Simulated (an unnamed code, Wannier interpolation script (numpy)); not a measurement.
## Berry curvature and Hall response of 1T CrF2 monolayer

Wanted: a Wannier model of 1T CrF2 monolayer with spin–orbit coupling, checked against the run, and its Hall response.

Method: PBE, plane waves, spinors with spin–orbit coupling; Wannier interpolation on the unnamed code's states.

Report form: the programs' logs are mostly left out.

In doubt: warnings of the run leave room for a lower electronic state (step 2), so energies may not be the lowest and differences between runs may mislead.

## (1) The starting structure

The cell holds 3 atoms: 1 Cr and 2 F. Cell: a = 2.689 Å, b = 2.689 Å, c = 15.260 Å, α = 90.0°, β = 90.0°, γ = 120.0°. own sheet built from covalent radii, 13 A of vacuum; start for a relaxation. Vacuum lies along c.

 

## (2) Coarse relaxation

The built sheet is only a guess, so atoms and in-plane cell are relaxed first, cheaply: no spin–orbit coupling and a coarse mesh. The height of the cell is held.

Contents of input.yaml:

```yaml
crystal:
  lattice:
    - [2.68912, 0.0, 0.0]
    - [-1.34456, 2.328846, 0.0]
    - [0.0, 0.0, 15.26]
  atoms:
    - { symbol: Cr, position: [0.0, 0.0, 0.5], spin: 3.0 }
    - { symbol: F, position: [0.33333333, 0.66666667, 0.57411117] }
    - { symbol: F, position: [0.66666667, 0.33333333, 0.42588883] }
magnetization:
  spin_polarized: true
kpoints:
  mp_grid: { grid: [7, 7, 1] }
scf:
  occupations: { method: fermi_dirac, width: 0.05 }
  max_iter: 100
  lower_state_search: "off"
hamiltonian:
  xc: pbe
  pseudopotentials: { kind: paw, paw: { folder: soft_1 } }
relax:
  adjacent_minimum: "off"
  f_tol: 0.05
  max_steps: 40
  cell: { fix: [c, alpha, beta] }
```

Launch:

```
dft run input.yaml --threads 4 --pin off --max-ram 10240MiB --backend cpu --events-out ev --progress --plain --runs-dir out
```

Run time: 22 s. Hardware: 4 threads of Arm Neoverse V1, shared host; peak memory 0.44 GiB.

Step by step:

```csv
step,energy less that of the first step (eV),largest force component (eV/Å),pressure (GPa),volume (Å³)
1,0.0000,2.4947,11.16,95.57
2,-0.4040,1.1852,5.39,101.49
3,-0.5691,0.1714,1.02,108.64
4,-0.7023,0.5503,5.28,111.73
5,-0.9680,0.1447,0.80,122.00
6,-1.0061,0.2112,-1.07,128.54
7,-1.0111,0.1024,-0.64,128.17
8,-1.0123,0.0082,-0.38,128.41
9*,-1.3024,0.0283,2.55,128.41
10,-1.4672,0.0368,1.33,138.47
11,-1.4882,0.1131,-0.31,150.21
12,-1.5035,0.0003,0.02,146.59
13,-1.5031,0.0003,-0.02,146.87
14*,-1.5409,0.0000,0.26,146.87
15,-1.5423,0.0063,0.05,148.61
16,-1.5422,0.0001,0.01,149.04
17*,-1.5436,0.0001,0.01,149.04
```

Relaxation steps marked * repeat the geometry before them on a plane-wave basis chosen anew for their cell, so energy and pressure can jump there.

The run keeps the 12 symmetry operations that it works with, so distortions that break them were not tested.

```csv
cell as run,before,after,change
a (Å),2.689,3.358,+24.9 %
b (Å),2.689,3.358,+24.9 %
```

The atoms that moved most (Å, along periodic axes as changes of fractional coordinates times the final cell, across vacuum about the mean position):

```csv
atom,dx,dy,dz,length
F3,0.000,0.000,0.256,0.256
F2,0.000,0.000,-0.256,0.256
```

The relaxed structure:

```
Cr F
1.0
     3.35822    0.00000    0.00000
    -1.67911    2.90830    0.00000
     0.00000    0.00000   15.26000
Cr F
1 2
Direct
  0.00000 0.00000 0.50000
  0.33333 0.66667 0.55735
  0.66667 0.33333 0.44265
```

## (3) Relaxation

A finer mesh and a tighter force limit carry the relaxation on; a new start also renews the basis for the changed cell.

input.yaml, the sections that differ from step 2:

```yaml
crystal:
  lattice:
    - [3.3582177715, 0.0, 0.0]
    - [-1.6791088857, 2.9083019015, 0.0]
    - [0.0, 0.0, 15.26]
  atoms:
    - { symbol: Cr, position: [0.0, 0.0, 0.5], spin: 3.0 }
    - { symbol: F, position: [0.3333333333, 0.6666666667, 0.5573538538] }
    - { symbol: F, position: [0.6666666667, 0.3333333333, 0.4426461462] }
kpoints:
  mp_grid: { grid: [8, 8, 1] }
relax:
  adjacent_minimum: "off"
  f_tol: 0.01
  max_steps: 60
  cell: { fix: [c, alpha, beta] }
# magnetization, scf, hamiltonian: as in step 2
```

Elapsed: 2.7 s, on 4 threads; peak memory 0.41 GiB; 8.4 s of CPU time.

Little changed from the start: no atom moved by 0.005 Å and no cell edge by 0.1 %.

The relaxations use PAW potentials, the runs below norm-conserving ones.

## (4) Self-consistent run

Without spin–orbit coupling the anomalous Hall conductivity of a collinear magnet vanishes, so the run uses two-component states. It also sets the energy scale for the windows of the Wannier step. With the coupling on, the direction of the moments lowers the symmetry and decides which components may be finite. A path through the zone is solved too, as a test for the model.

Starting order: parallel moments, majority spin along (0.00, 0.00, 1.00).

Contents of input.yaml:

```yaml
crystal:
  lattice:
    - [3.3582177715, 0.0, 0.0]
    - [-1.6791088857, 2.9083019015, 0.0]
    - [0.0, 0.0, 15.26]
  atoms:
    - { symbol: Cr, position: [0.0, 0.0, 0.5], spin: 3.0, spin_axis: [0.0, 0.0, 1.0] }
    - { symbol: F, position: [0.3333333333, 0.6666666667, 0.5573538538] }
    - { symbol: F, position: [0.6666666667, 0.3333333333, 0.4426461462] }
kpoints:
  mp_grid: { grid: [7, 7, 1] }
  band_path:
    path:
      - [0.0, 0.0, 0.0]
      - [0.5, 0.0, 0.0]
      - [0.3333333333, 0.3333333333, 0.0]
      - [0.0, 0.0, 0.0]
    npoints: 15
scf:
  occupations: { method: fermi_dirac, width: 0.05 }
  n_extra_bands: 10
  max_iter: 120
  lower_state_search: "off"
hamiltonian:
  xc: pbe
  pseudopotentials: { kind: nc_fr }
magnetization:
  noncollinear: true
  spin_orbit: true
basis:
  ecutwfc: 1020.0
output:
  write_bands: true
  eigenvalues: true
checkpoint:
  write: ck
```

It took 50 s on 4 threads; peak memory 1.6 GiB.

Read from the output:

| Quantity | Value |
| --- | --- |
| Fermi energy | -0.7934 eV |
| magnetization | 3.999 μB |

Spin moment about the atom, smooth weight 0.5 Å wide by atom:

```csv
atom,x (μB),y (μB),z (μB),size
Cr1,0.00,0.00,3.40,3.40
F2,0.00,0.00,0.33,0.33
F3,0.00,0.00,0.33,0.33
```

The run ends ferromagnetic, in the typed pattern.

The cutoff lies under the one recommended for these potentials, to save time; total energies need not be converged at it.

## (5) Topological invariants

The run restarts from the converged density, follows the filled states over planes of the zone, and reads parities where the symmetry of the state allows it.

input.yaml, the sections that differ from step 4:

```yaml
kpoints:
  mp_grid: { grid: [7, 7, 1] }
checkpoint:
  read: ck
output:
  topological_invariants: true
# crystal, scf, hamiltonian, magnetization, basis: as in step 4
```

Run time: 48 s. Hardware: 4 threads; peak memory 1.6 GiB; 2.9 min of CPU time.

Planes of the zone:

```csv
normal,place,result
b3,centre,bands touch or are unresolved
```

The lowest 28 bands and the next ones touch, or come too close for this mesh to tell, so no index of the whole zone is read.

## (6) Overlaps and projections

Hall sums need up to millions of k-points, far too many to solve directly. Wannier functions carry the Hamiltonian from a coarse mesh to any point. States in the frozen window are kept exactly on the mesh, and the wide outer window gives the s and p orbitals states to project on.

Trial orbitals: Cr 4s, Cr 3d, F 2s and F 2p (28 spinor functions). The windows are counted from the Fermi energy of the run before: outer to 12.3 eV above it, frozen to 2.9 eV.

Edit input.yaml of step 5 so:

```diff
@@ -26,3 +26,12 @@
   read: ck
+  post_process_only: true
 output:
-  topological_invariants: true
+  wannier:
+    kmesh: [5, 5, 1]
+    projections:
+      - { species: Cr, l: s, shell: 4 }
+      - { species: Cr, l: d, shell: 3 }
+      - { species: F, l: s, shell: 2 }
+      - { species: F, l: p, shell: 2 }
+    seedname: w
+    disentanglement: { window: [-26.44, 11.47], frozen_window: [-26.44, 2.05] }
```

The job ended after 43 s (4 threads; peak memory 1.4 GiB; 2.6 min of CPU time).

The run warns that some states missed the solver's threshold; the test on the path below shows whether that reached the model.

The run wrote the overlaps, projections and energies for the next step.

## (7) Interpolation on dense meshes

The Berry curvature peaks sharply where spin–orbit coupling splits states near the Fermi energy, so the sum is repeated on finer meshes, and a temperature smooths the occupation step.

A script picks the subspace from the projections, lowers the spread by a short descent, and takes spin and orbital operators from the orthonormalised projections. Pairs of states closer than 0.02 eV are damped in the spin and orbital sums (the key broadening serves the optics alone). Meshes are rounded to multiples of the Wannier mesh, and the results are averaged over the point group, which imposes its zeros and equalities. The tops of the windows are set anew from the energies on the Wannier mesh. The cell holds 15.3 Å along the normal, vacuum included. Logs give S/cm of that cell; tables and results give the sheet's conductance, and components with a current or field along the normal have no meaning. The axis is that of the majority spin, which the programs print as a positive magnetization.

Contents of berry.in:

```
seed = w
model = projections
fermi_energy = -0.79339
temperature = 100
threads = 4
electrons = 20
moments = 0.000 -0.000 3.401  0.000 -0.000 0.328  0.000 -0.000 0.328
meshes = 55 55 1  120 120 1  180 180 1
reduce_mesh = true
outer_window = -26.44 10.83
frozen_window = -26.44 2.21
subspace_iterations = 15
spread_steps = 150
start = atomic
broadening = 0.1
plane = -0.5 -0.5 -0.0  1 0 0  0 1 0
plane_points = 61
node_window = 0.2
node_mesh = 14
tight_binding_limit = true
bands_file = bands.tsv
path = 0 0 0  0.5 -0 0  0.33333333 0.33333333 0  0 0 0
check_window = 1.5
```

Launch:

```
python berry.py berry.in
```

Elapsed: 13 s, on 4 threads; peak memory 0.15 GiB.

The model follows the run's bands within 1.5 eV of the Fermi energy to 3.5 meV r.m.s. and 23 meV at worst, inside the 50 and 400 meV that were set as limits.

Wannier model against the run's bands. The electronic bands at the labelled points (eV, zero at the Fermi level of the self-consistent run; # counts the bands kept):

```csv
point,#4,#5,#6,#7,#8,#9,#10,#11
Γ,-1.77,-1.77,-1.24,0.43,0.46,1.46,1.67,2.27
0.53 of the way,-1.64,-1.54,-1.41,-0.20,0.30,2.12,2.35,2.57
M,-1.65,-1.57,-1.46,-0.45,0.24,2.11,2.30,2.73
0.47 of the way,-1.68,-1.50,-1.45,-0.40,0.07,2.21,2.31,2.66
K,-1.73,-1.45,-1.42,-0.24,-0.23,2.23,2.45,2.50
0.47 of the way,-1.55,-1.54,-1.48,-0.22,0.13,2.23,2.31,2.59
Γ,-1.77,-1.77,-1.24,0.43,0.46,1.46,1.67,2.27
```

The same for DFT:

```csv
point,#4,#5,#6,#7,#8,#9,#10,#11
Γ,-1.77,-1.77,-1.24,0.43,0.46,1.46,1.67,2.27
M,-1.65,-1.57,-1.46,-0.45,0.25,2.10,2.31,2.73
K,-1.73,-1.44,-1.42,-0.23,-0.22,2.23,2.46,2.50
Γ,-1.77,-1.77,-1.24,0.43,0.46,1.46,1.67,2.27
```

On the meshes from coarse to fine the Hall conductance at 100 K reads 0.037, 0.037 and 0.037 e²/h. The value is small.

On the meshes from coarse to fine the spin Hall component z:xy at 100 K reads -0.021, -0.021 and -0.021 (hbar/e) e²/h. The value is small.

T = 100 K, mesh [180, 180, 1]. The anomalous Hall conductivity, xy by shift of the Fermi energy, zero at the neutral filling:

```csv
shift of the Fermi energy (eV),"anomalous Hall conductivity, xy (e²/h)"
-1.50,0.192
-1.35,0.004
-1.20,0
-1.05,0
-0.95,0
-0.80,0
-0.65,0
-0.50,0
-0.35,-0.004
-0.20,-0.186
-0.05,0.026
0.00,0.037
0.05,0.047
0.20,0.088
0.35,0.238
0.50,0.001
0.65,0
0.80,0
0.95,0
1.05,0
1.20,0
1.35,0
1.50,0
```

T = 100 K, mesh [180, 180, 1]. Table of spin Hall conductivity, z:xy by shift of the Fermi energy, zero at the neutral filling:

```csv
shift of the Fermi energy (eV),"spin Hall conductivity, z:xy ((hbar/e) e²/h)"
-1.50,-0.076
-1.40,-0.008
-1.30,-0.002
-1.20,-0.002
-1.10,-0.002
-1.00,-0.002
-0.90,-0.002
-0.80,-0.002
-0.65,-0.002
-0.55,-0.002
-0.45,-0.002
-0.35,0
-0.25,0.131
-0.15,0.008
-0.05,-0.016
0.00,-0.021
0.05,-0.026
0.15,-0.037
0.25,-0.058
0.35,-0.115
0.45,-0.056
0.55,-0.001
0.65,-0.001
0.80,-0.001
0.90,-0.001
1.00,-0.001
1.10,-0.001
1.20,-0.001
1.30,-0.001
1.40,-0.001
1.50,-0.001
```

Sign(Ω) log10(1 + |Ω|/Å²), Ω along z of the filled states over k along [1.0, 0.0, 0.0] and k along [0.0, 1.0, 0.0].

Ten even steps from '_' (-0.163) to '@' (0.037), each cell a mean:
```
%%%%%%%%%%%%%%%%%%%%%%%%%%%%%%%%%%%%%%%%%%%%%%%%%%%%%%%%%%%%
%%%%%%%%%%####******####%%%%%%%%%%%%%%%%%%%%%%%%%%%%@@%%%%%%
%%%%%%########**++++****##%%%%%%%%%%%%%%%%####%%%%%%%%@@%%%%
%%%%########****++--==++**####%%%%%%%%%%%%######%%%%%%%%%%%%
%%####********++==--..::==++**########%%%%%%%%##%%%%%%%%%%%%
%%##**++++++++++==::__....--==++********####%%%%%%%%%%%%%%%%
%%##++========----++##%%##**==----======++**##%%%%%%%%%%%%%%
%%##**++--::..__++@@@@@@%%%%####++....::==++**##%%%%@@@@@@%%
%%####**++==..__@@@@@@@@%%##########==__--++**##%%%%%%%%%%%%
%%%%####**++==::**@@@@@@%%********##%%==::==**####%%%%%%%%%%
%%%%%%####****==--%%@@@@##**++++**##%%%%++==++**####%%%%%%%%
%%%%%%%%####**++====%%%%##**++++**##@@@@%%--==****####%%%%%%
%%%%%%%%%%####**==::==%%##********%%@@@@@@**::==++**####%%%%
%%%%%%%%%%%%##**++::__==##########%%@@@@@@@@__..==++**####%%
%%@@@@@@%%%%##**++==::....++####%%%%@@@@@@++__..::--++**##%%
%%%%%%%%%%%%%%##**++======----==**##%%##++----========++##%%
%%%%%%%%%%%%%%%%####********++==--....__::==++++++++++**##%%
%%%%%%%%%%%%##%%%%%%%%%%######**++==::..--==++********####%%
%%%%%%%%%%%%######%%%%%%%%%%%%####**++==--++****########%%%%
%%%%@@%%%%%%%%####%%%%%%%%%%%%%%%%##****++++**########%%%%%%
%%%%%%@@%%%%%%%%%%%%%%%%%%%%%%%%%%%%####******####%%%%%%%%%%
%%%%%%%%%%%%%%%%%%%%%%%%%%%%%%%%%%%%%%%%%%%%%%%%%%%%%%%%%%%%
```
Columns: k along [1.0, 0.0, 0.0] from -0.5 to 0.5; rows upwards: k along [0.0, 1.0, 0.0] from -0.5 to 0.5.

## (8) Summary of results

```
state                                                     : ferromagnetic
anomalous Hall conductivity at 100 K, σ_xy                : 0.037 e²/h
anomalous Nernst conductivity at 100 K                    : -0.019 nA/K, in doubt
spin Hall conductivity z:xy (spin:current,field) at 100 K : -0.021 (hbar/e) e²/h
Wannier functions                                         : 28, miss along the path 3.5 meV r.m.s. near the Fermi energy
```

**Reading.** At 100 K the intrinsic Hall conductivity of the sheet is 0.037 e²/h (in doubt, see below). The spin Hall conductivity z:xy is -0.021 (hbar/e) e²/h. In doubt: the Hall value (a trial orbital is missing at some k-point), the Nernst value (not checked against a second model; a trial orbital is missing at some k-point) and the spin Hall value (a trial orbital is missing at some k-point). A shift of the Fermi energy by ±0.1 eV moves the largest component between 0.01 and 0.058 e²/h, so doping, disorder or another functional can change it much. The curvature on the map reaches about 0.64 Å². In the results only the spin Hall component with the spin along the moments is given; where spin–orbit splittings are small, it also hangs on the damping of close pairs (0.02 eV here). Only the intrinsic part is computed; wherever there are carriers, scattering adds side-jump and skew parts of either sign. The typed magnetic state was kept; it was not shown to be the lowest, and a real sample may order otherwise. Without a Hubbard U, semilocal functionals describe the d shells of such compounds poorly.

[Logs and program files are shortened in this print: banners, set-up blocks, solver, clock and traceback lines can be left out without a mark of their own.]

[Logs are printed without paths, hosts, clocks, repeated set-up lines and the standing remarks that a program may print on its own settings, such as how far it seeks lower states.]

[Hosts, paths, dates, database ids (printed as entryN), source tags and the programs' standing remarks are cut or masked in the printed files.]

[Where a cell is said to come from a database of computed structures, the database is the Materials Project.]

[Lattice constants of own cells that a recipe calls measured were typed without a cited source.]
